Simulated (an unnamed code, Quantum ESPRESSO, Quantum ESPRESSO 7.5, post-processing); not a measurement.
# 1T-NbSSe, 1 layer: response to a perpendicular field

How does 1T-NbSSe, 1 layer respond to a gate-like field without added charge?

Method: plane-wave DFT, LDA, GBRV ultrasoft pseudopotentials (geometry and cross-check by the unnamed code with PAW datasets; geometry under PBE), in Quantum ESPRESSO 7.5.

Report form: the programs' logs are mostly left out.

### 1. Set-up

The cell holds 3 atoms: 1 Se, 1 Nb and 1 S. Cell: a = 3.405 Å, b = 3.405 Å, c = 20.463 Å, α = 90.0°, β = 90.0°, γ = 120.0°. It derives from NbSSe. Vacuum lies along c.

This sheet is a model structure: its symmetry is held, and its stability is not tested here.

This run has no spin polarisation although its electron count is odd. A spin-polarised state was not tried and may lie lower.

### 2. Relaxation with the unnamed code

The geometry comes first, from a plane-wave PAW code, so that the later runs on this slab share one structure.

input.yaml reads:

```yaml
crystal:
  lattice:
    - [3.405, 0.0, 0.0]
    - [-1.7025, 2.9488164999, 0.0]
    - [0.0, 0.0, 20.4627737684]
  atoms:
    - { symbol: Se, position: [0.6666666667, 0.3333333333, 0.4153884559] }
    - { symbol: Nb, position: [0.0, 0.0, 0.5055484242] }
    - { symbol: S, position: [0.3333333333, 0.6666666667, 0.5846115441] }
kpoints:
  mp_grid: { grid: [12, 12, 1] }
hamiltonian:
  xc: pbe
scf:
  occupations: { method: fermi_dirac, width: 0.05 }
  convergence: { dr2_threshold: 1.0e-08 }
efield:
  axis: 3
  dipole_correction: true
  ramp_position: 0.97
  ramp_width: 0.04
relax:
  f_tol: 0.01
  cell: { fix: [c, alpha, beta] }
output:
  write_potential: true
  write_density: true
  volumetric_format: npy
```

The run is started by

```console
$ dft run input.yaml --threads 4 --pin off --max-ram 8192MiB --backend cpu --events-out ev --progress --plain --runs-dir out
```

The job ended after 9.3 s (4 threads of Intel Xeon 6975P-C (Granite Rapids), shared host; peak memory 0.62 GiB).

Relaxation path:

```csv
step,energy less that of the first step (eV),largest force component (eV/Å),pressure (GPa),volume (Å³)
1,0.0000,1.4080,-1.99,205.46
2,-0.0970,1.3355,1.73,205.67
3,-0.1708,0.1249,-0.21,209.68
4,-0.1719,0.0171,-0.03,209.55
5,-0.1719,0.0018,0.00,209.48
6*,-0.1720,0.0018,0.00,209.48
```

Relaxation steps marked * repeat the geometry before them on a plane-wave basis chosen anew for their cell, so energy and pressure can jump there.

Forces are held to the 6 operations that the run works with; a distortion that breaks them can't arise in this run.

```csv
cell as run,before,after,change
a (Å),3.405,3.438,+1.0 %
b (Å),3.405,3.438,+1.0 %
```

The atoms that moved most (Å, along periodic axes as changes of fractional coordinates times the final cell, across vacuum about the mean position):

```csv
atom,dx,dy,dz,length
Se1,0.000,0.000,0.134,0.134
S3,0.000,0.000,-0.130,0.130
```

The relaxed structure:

```xyz
3
Lattice="3.4381 0.0000 0.0000 -1.7191 2.9775 0.0000 0.0000 0.0000 20.4628" Properties=species:S:1:pos:R:3
Se    1.7191    0.9925    8.6343
Nb    0.0000    0.0000   10.3404
S     0.0000    1.9850   11.8330
```

This step gave:

| Quantity | Value |
| --- | --- |
| free energy | -10926.2057 eV |
| energy at zero smearing | -10926.1978 eV |
| smearing term TS | 0.01589 eV |
| Fermi energy | -0.4061 eV |
| symmetry operations | 6 |
| work function of the upper face | 5.289 eV |
| work function of the lower face | 4.856 eV |
| dipole along the normal | -0.02450 e·Å |

### 3. Self-consistent run: no field

The zero-field run is the reference. tefield and dipfield are on already, so that all runs share k-points and boundary.

Level of this step: plane-wave DFT, LDA, GBRV ultrasoft pseudopotentials (Quantum ESPRESSO 7.5).

f0.in reads:

```
&control
  prefix = 'f0'
  outdir = './out'
  pseudo_dir = './pseudo'
  calculation = 'scf'
  tprnfor = .true.
  tefield = .true.
  dipfield = .true.
/
&system
  ibrav = 0
  nat = 3
  ntyp = 3
  ecutwfc = 40
  ecutrho = 200
  occupations = 'smearing'
  smearing = 'fd'
  degauss = 0.004
  edir = 3
  emaxpos = 0.97
  eopreg = 0.04
  eamp = 0.0
/
&electrons
  conv_thr = 1e-09
  mixing_beta = 0.4
  electron_maxstep = 120
  mixing_mode = 'plain'
/
ATOMIC_SPECIES
  Se  78.9710  se_lda_v1.uspp.F.UPF
  Nb  92.9064  nb_lda_v1.uspp.F.UPF
  S   32.0600  s_lda_v1.4.uspp.F.UPF
CELL_PARAMETERS angstrom
  3.43812168898801 0.00000000000000 0.00000000000000
  -1.71906084449401 2.97750072396588 -0.00000000000000
  0.00000000000000 0.00000000000000 20.46277376840000
ATOMIC_POSITIONS crystal
  Se  0.666666666667 0.333333333333 0.421952256277
  Nb  -0.000000000000 0.000000000000 0.505326077784
  S   0.333333333333 0.666666666667 0.578270090139
K_POINTS automatic
  12 12 1 0 0 0
```

The run is started by

```console
$ OMP_NUM_THREADS=1 mpirun -n 4 pw.x -nk 4 -in f0.in > f0.out
```

Read from the output:

* free energy: -2524.7882 eV
* energy at zero smearing: -2524.7787 eV
* Fermi energy: -0.9284 eV
* dipole along the normal: -0.02203 e·Å

The run needed 12 iterations to bring the estimated error under 1e-09 Ry; the largest force on any atom, held or free, is 0.58 eV/Å.

### 4. Electrostatic potential

plot_num = 11 writes the bare and Hartree potential. It leaves out exchange and correlation, which fade slowly, so it flattens close to the surface.

f0.pot.in reads:

```
&inputpp
  prefix = 'f0'
  outdir = './out'
  filplot = 'f0.pot.dat'
  plot_num = 11
/
```

The run is started by

```console
$ OMP_NUM_THREADS=1 mpirun -n 4 pp.x -in f0.pot.in > f0.pot.out
```

Read from the output:

| Property | Result |
| --- | --- |
| work function of the upper face | 5.528 eV |
| slope of the potential above | 8.27e-6 eV/Å |
| upper vacuum line continued to the top atoms, over the Fermi level | 5.528 eV |
| work function of the lower face | 5.139 eV |
| slope of the potential below | -2.09e-5 eV/Å |
| lower vacuum line continued to the bottom atoms, over the Fermi level | 5.139 eV |

The vacuum is flat to 0.1 meV/Å, so its level is well defined. Inside the slab the curve depends on the local part of the pseudopotentials; only the vacuum level has a meaning of its own.

### 5. Bands along a path: no field

The density is frozen and the levels are solved along a path.

f0.bands.in, as its differences from the input of step 3:

```diff
@@ -1,7 +1,6 @@
 &control
-  prefix = 'f0'
+  prefix = 'f0.bands'
   outdir = './out'
   pseudo_dir = './pseudo'
-  calculation = 'scf'
-  tprnfor = .true.
+  calculation = 'bands'
   tefield = .true.
@@ -22,8 +21,9 @@
   eamp = 0.0
+  nbnd = 18
 /
 &electrons
-  conv_thr = 1e-09
+  conv_thr = 1e-07
   mixing_beta = 0.4
   electron_maxstep = 120
-  mixing_mode = 'plain'
+  mixing_mode = 'local-TF'
 /
@@ -41,3 +41,7 @@
   S   0.333333333333 0.666666666667 0.578270090139
-K_POINTS automatic
-  12 12 1 0 0 0
+K_POINTS crystal_b
+4
+  0.0000000000 0.0000000000 0.0000000000 14
+  0.5000000000 0.0000000000 0.0000000000 14
+  0.3333333333 0.3333333333 0.0000000000 14
+  0.0000000000 0.0000000000 0.0000000000 1
```

The run is started by

```console
$ cp -r out/f0.save out/f0.bands.save
$ cp out/f0.xml out/f0.bands.xml
$ OMP_NUM_THREADS=1 mpirun -n 4 pw.x -nk 4 -in f0.bands.in > f0.bands.out
```

Band numbers count within the set of bands kept for display. The electronic bands at the labelled points (eV, zero at the Fermi level; # counts the bands kept):

```csv
point,#3,#4,#5,#6,#7,#8,#9,#10
Γ,-3.31,-2.31,-0.09,-0.09,-0.01,-0.01,0.29,3.71
halfway,-3.52,-3.15,-1.77,-1.41,-0.43,1.31,1.37,3.03
M,-3.85,-3.38,-2.37,-1.34,-0.96,1.76,2.33,3.97
halfway,-3.68,-3.44,-2.88,-2.44,0.12,1.67,1.98,3.29
K,-4.53,-3.19,-3.13,-3.02,1.22,1.27,1.30,3.65
halfway,-3.96,-2.99,-2.50,-1.64,0.16,0.78,1.84,2.93
Γ,-3.31,-2.31,-0.09,-0.09,-0.01,-0.01,0.29,3.71
```

### 6. Self-consistent run: field 0.1 V/Å

eamp is the field in Hartree atomic units (1 a.u. = 51.42 V/Å). With dipfield on, it is the field in the vacuum beside an isolated sheet. The run starts from the density of the one before.

f1.in, as its differences from the input of step 3:

```diff
@@ -1,3 +1,3 @@
 &control
-  prefix = 'f0'
+  prefix = 'f1'
   outdir = './out'
@@ -21,3 +21,3 @@
   eopreg = 0.04
-  eamp = 0.0
+  eamp = 0.00194469
 /
@@ -28,2 +28,3 @@
   mixing_mode = 'plain'
+  startingpot = 'file'
 /
```

The run is started by

```console
$ cp -r out/f0.save out/f1.save
$ OMP_NUM_THREADS=1 mpirun -n 4 pw.x -nk 4 -in f1.in > f1.out
```

Read from the output:

- free energy: -2524.7875 eV
- energy at zero smearing: -2524.7780 eV
- Fermi energy: -0.9175 eV
- dipole along the normal: 0.007724 e·Å

The dipole goes from -0.0220 to 0.0077 e Å, 0.2975 e Å per V/Å.

### 7. Electrostatic potential

f1.pot.in reads:

```
&inputpp
  prefix = 'f1'
  outdir = './out'
  filplot = 'f1.pot.dat'
  plot_num = 11
/
```

The run is started by

```console
$ OMP_NUM_THREADS=1 mpirun -n 4 pp.x -in f1.pot.in > f1.pot.out
```

Read from the output:

* slope of the potential above: 0.1000 eV/Å
* upper vacuum line continued to the top atoms, over the Fermi level: 5.432 eV
* slope of the potential below: 0.09997 eV/Å
* lower vacuum line continued to the bottom atoms, over the Fermi level: 5.248 eV

The slope in the vacuum is 0.100 eV/Å for an applied 0.10 V/Å, as it should be.

### 8. SCF with pw.x: field 0.2 V/Å

f2.in, as its differences from the input of step 6:

```diff
@@ -1,3 +1,3 @@
 &control
-  prefix = 'f1'
+  prefix = 'f2'
   outdir = './out'
@@ -21,3 +21,3 @@
   eopreg = 0.04
-  eamp = 0.00194469
+  eamp = 0.00388938
 /
```

The run is started by

```console
$ cp -r out/f0.save out/f2.save
$ OMP_NUM_THREADS=1 mpirun -n 4 pw.x -nk 4 -in f2.in > f2.out
```

This step gave:

| Item | Value |
| --- | --- |
| free energy | -2524.7898 eV |
| energy at zero smearing | -2524.7802 eV |
| Fermi energy | -0.9075 eV |
| dipole along the normal | 0.03752 e·Å |

The dipole goes from -0.0220 to 0.0375 e Å, 0.2977 e Å per V/Å.

### 9. Electrostatic potential

f2.pot.in reads:

```
&inputpp
  prefix = 'f2'
  outdir = './out'
  filplot = 'f2.pot.dat'
  plot_num = 11
/
```

The run is started by

```console
$ OMP_NUM_THREADS=1 mpirun -n 4 pp.x -in f2.pot.in > f2.pot.out
```

Read from the output:

* slope of the potential above: 0.2000 eV/Å
* upper vacuum line continued to the top atoms, over the Fermi level: 5.336 eV
* slope of the potential below: 0.2000 eV/Å
* lower vacuum line continued to the bottom atoms, over the Fermi level: 5.359 eV

The slope in the vacuum is 0.200 eV/Å for an applied 0.20 V/Å, as it should be.

### 10. Bands along a path: field 0.2 V/Å

f2.bands.in, as its differences from the input of step 5:

```diff
@@ -1,3 +1,3 @@
 &control
-  prefix = 'f0.bands'
+  prefix = 'f2.bands'
   outdir = './out'
@@ -20,3 +20,3 @@
   eopreg = 0.04
-  eamp = 0.0
+  eamp = 0.00388938
   nbnd = 18
```

The run is started by

```console
$ cp -r out/f2.save out/f2.bands.save
$ cp out/f2.xml out/f2.bands.xml
$ OMP_NUM_THREADS=1 mpirun -n 4 pw.x -nk 4 -in f2.bands.in > f2.bands.out
```

Band numbers count within the set of bands kept for display. Electronic bands along the path, in eV, zero at the Fermi level; # counts the bands kept:

```csv
point,#3,#4,#5,#6,#7,#8,#9,#10
Γ,-3.31,-2.32,-0.09,-0.09,-0.02,-0.02,0.29,3.71
halfway,-3.53,-3.15,-1.78,-1.42,-0.43,1.30,1.37,3.03
M,-3.85,-3.38,-2.38,-1.34,-0.95,1.75,2.33,3.96
halfway,-3.68,-3.44,-2.88,-2.44,0.11,1.67,1.97,3.29
K,-4.53,-3.17,-3.15,-3.02,1.21,1.27,1.29,3.64
halfway,-3.97,-2.99,-2.50,-1.65,0.16,0.77,1.84,2.93
Γ,-3.31,-2.32,-0.09,-0.09,-0.02,-0.02,0.29,3.71
```

Upper empty bands that drop with the field can be states of the vacuum, held by the sawtooth; they depend on the cell's width.

### 11. Self-consistent run: field 0.3 V/Å

f3.in, as its differences from the input of step 8:

```diff
@@ -1,3 +1,3 @@
 &control
-  prefix = 'f2'
+  prefix = 'f3'
   outdir = './out'
@@ -21,3 +21,3 @@
   eopreg = 0.04
-  eamp = 0.00388938
+  eamp = 0.00583407
 /
```

The run is started by

```console
$ cp -r out/f0.save out/f3.save
$ OMP_NUM_THREADS=1 mpirun -n 4 pw.x -nk 4 -in f3.in > f3.out
```

Read from the output:

| Item | Value |
| --- | --- |
| free energy | -2524.7950 eV |
| energy at zero smearing | -2524.7854 eV |
| Fermi energy | -0.8983 eV |
| dipole along the normal | 0.06729 e·Å |

The dipole goes from -0.0220 to 0.0673 e Å, 0.2977 e Å per V/Å.

### 12. Potential by pp.x

f3.pot.in reads:

```
&inputpp
  prefix = 'f3'
  outdir = './out'
  filplot = 'f3.pot.dat'
  plot_num = 11
/
```

The run is started by

```console
$ OMP_NUM_THREADS=1 mpirun -n 4 pp.x -in f3.pot.in > f3.pot.out
```

Read from the output:

| Quantity | Value |
| --- | --- |
| slope of the potential above | 0.3000 eV/Å |
| upper vacuum line continued to the top atoms, over the Fermi level | 5.242 eV |
| slope of the potential below | 0.3000 eV/Å |
| lower vacuum line continued to the bottom atoms, over the Fermi level | 5.472 eV |

The slope in the vacuum is 0.300 eV/Å for an applied 0.30 V/Å, as it should be.

Each curve counts from the Fermi level of its own run.

The potential energy (potential at 0 V/Å) oscillates, so the rows of the table below give means over windows of 1 Å about each position, cut where the curve ends. Its maxima inside the range that stand out by 2 % of the span (Å: eV): 9.4: -4.48, 11.1: -6.35. Its minima: 8.6: -14.9, 10.3: -23.8, 11.8: -11.4.

The runs together. The potential energy by z; means over each step:

```csv
z (Å),potential at 0 V/Å (eV),potential at 0.1 V/Å (eV),potential at 0.2 V/Å (eV),potential at 0.3 V/Å (eV)
0,5.16,4.51,3.87,3.22
1,5.14,4.48,3.83,3.18
2,5.14,4.58,4.03,3.48
3,5.14,4.68,4.23,3.78
4,5.14,4.78,4.43,4.08
5,5.14,4.88,4.63,4.38
6,5.11,4.96,4.80,4.65
7,4.62,4.55,4.49,4.42
8,-3.58,-3.60,-3.62,-3.63
9,-10.0,-10.0,-10.0,-10.0
10,-15.9,-15.9,-15.9,-15.9
11,-11.2,-11.2,-11.2,-11.2
12,-7.80,-7.79,-7.78,-7.77
13,3.91,3.95,4.00,4.04
14,5.46,5.59,5.71,5.83
15,5.53,5.75,5.97,6.19
16,5.53,5.85,6.17,6.49
17,5.53,5.95,6.37,6.79
18,5.53,6.05,6.57,7.09
19,5.53,6.15,6.77,7.39
20,5.46,5.89,6.33,6.77
```

### 13. Band structure: field 0.3 V/Å

f3.bands.in, as its differences from the input of step 10:

```diff
@@ -1,3 +1,3 @@
 &control
-  prefix = 'f2.bands'
+  prefix = 'f3.bands'
   outdir = './out'
@@ -20,3 +20,3 @@
   eopreg = 0.04
-  eamp = 0.00388938
+  eamp = 0.00583407
   nbnd = 18
```

The run is started by

```console
$ cp -r out/f3.save out/f3.bands.save
$ cp out/f3.xml out/f3.bands.xml
$ OMP_NUM_THREADS=1 mpirun -n 4 pw.x -nk 4 -in f3.bands.in > f3.bands.out
```

Band numbers count within the set of bands kept for display. The electronic bands at the labelled points (eV, zero at the Fermi level; # counts the bands kept):

```csv
point,#3,#4,#5,#6,#7,#8,#9,#10
Γ,-3.31,-2.33,-0.09,-0.09,-0.02,-0.02,0.30,3.36
halfway,-3.53,-3.15,-1.78,-1.42,-0.43,1.30,1.37,3.03
M,-3.85,-3.38,-2.39,-1.34,-0.95,1.75,2.33,3.96
halfway,-3.68,-3.44,-2.89,-2.45,0.11,1.67,1.97,3.29
K,-4.53,-3.16,-3.16,-3.02,1.21,1.27,1.29,3.64
halfway,-3.97,-2.98,-2.51,-1.65,0.15,0.77,1.84,2.93
Γ,-3.31,-2.33,-0.09,-0.09,-0.02,-0.02,0.30,3.36
```

Upper empty bands that drop with the field can be states of the vacuum, held by the sawtooth; they depend on the cell's width.

### 14. Valence density

plot_num = 0 writes the valence density.

f0.rho.in reads:

```
&inputpp
  prefix = 'f0'
  outdir = './out'
  filplot = 'f0.rho.dat'
  plot_num = 0
/
```

The run is started by

```console
$ OMP_NUM_THREADS=1 mpirun -n 4 pp.x -in f0.rho.in > f0.rho.out
```

Numbers from this step:

| Property | Result |
| --- | --- |
| electrons by integration | 25.00 e |

Mean over planes. The valence density, planar mean by z:

```csv
z (Å),"valence density, planar mean (e/Å³)"
5,3.9e-5
6,8.7e-4
7,0.0187
8,0.248
9,0.358
10,0.848
11,0.558
12,0.372
13,0.0619
14,0.00247
15,9.8e-5
16,6.9e-6
```

Valence density in the ca plane at fractional y = 0.000, with atoms of Nb within 0.2 Å of it. It is the smooth field of the valence electrons, not physical close to the nuclei.

Ten steps, logarithmic in the rise over the least value, from '0' (0.0 e/Å³) to '9' (4.2 e/Å³), each cell a mean:
```
00000000000001223589998532100000000000000000
00000000000012234468986433210000000000000000
00000000000012344445554444311000000000000000
00000000000123455443344554321000000000000000
00000000000123455443334555321000000000000000
00000000000123445444444444321000000000000000
00000000000012344457775443210000000000000000
00000000000011233479997432110000000000000000
00000000000001123589898532100000000000000000
```
Columns run along c (16.0 Å, from fractional 0.15 to 0.93 of the cell), rows up along a (3.4 Å). Atoms in or near the plane, at fractional coordinates: Nb at (0.51, 0.00).

The density integrates to 25.000 electrons, as the 25 of the input ask.

### 15. Density by pp.x

f2.rho.in reads:

```
&inputpp
  prefix = 'f2'
  outdir = './out'
  filplot = 'f2.rho.dat'
  plot_num = 0
/
```

The run is started by

```console
$ OMP_NUM_THREADS=1 mpirun -n 4 pp.x -in f2.rho.in > f2.rho.out
```

### 16. Charge moved by a field of 0.2 V/Å

Numbers from this step:

* largest charge moved across a plane: 0.001121 e/Å²
* dipole step: -1.052 eV

The planar mean by z:

```csv
z (Å),planar mean (e/Å³)
2,1.3e-8
3,1.1e-7
4,9.4e-7
5,8.5e-6
6,7.5e-5
7,4.4e-4
8,4.8e-4
9,1.5e-4
10,-1.3e-4
11,5.3e-5
12,-1.9e-4
13,-6.6e-4
14,-1.3e-4
15,-1.2e-5
16,-1.1e-6
17,-9.6e-8
18,-1.0e-8
```

Table of running integral, electrons below z by z:

```csv
z (Å),"running integral, electrons below z (e/Å²)"
3.0,5.6e-8
3.5,1.6e-7
4.0,4.9e-7
4.5,1.5e-6
5.0,4.4e-6
5.5,1.3e-5
6.0,3.9e-5
6.5,1.1e-4
7.0,2.8e-4
7.5,5.8e-4
8.0,8.9e-4
8.5,0.00102
9.0,0.00109
9.5,0.00111
10.0,0.00103
10.5,0.00104
11.0,0.00108
11.5,0.00104
12.0,9.7e-4
12.5,7.4e-4
13.0,3.8e-4
13.5,1.5e-4
14.0,4.8e-5
14.5,1.5e-5
15.0,4.4e-6
15.5,1.3e-6
16.0,3.8e-7
16.5,1.1e-7
17.0,3.4e-8
```

### 17. Polarisability from the dipole between 0 and 0.1 V/A

Read from the output:

```
change of slope in the vacuum : 0.10000 eV/Å
polarisability a cell         : 4.284 Å³
sheet polarisability 4πα/A    : 5.259 Å
```

(Part 1 of 2 ends here.)

[Logs are printed without paths, hosts, clocks, repeated set-up lines and the standing remarks that a program may print on its own settings, such as how far it seeks lower states.]

[Hosts, paths, dates, database ids (printed as entryN), source tags and the programs' standing remarks are cut or masked in the printed files.]

[Maps of the electrostatic potential energy from the unnamed code leave out the sawtooth potential of an applied field or a dipole correction, so their vacuum need not be flat; planar profiles and work functions include it.]
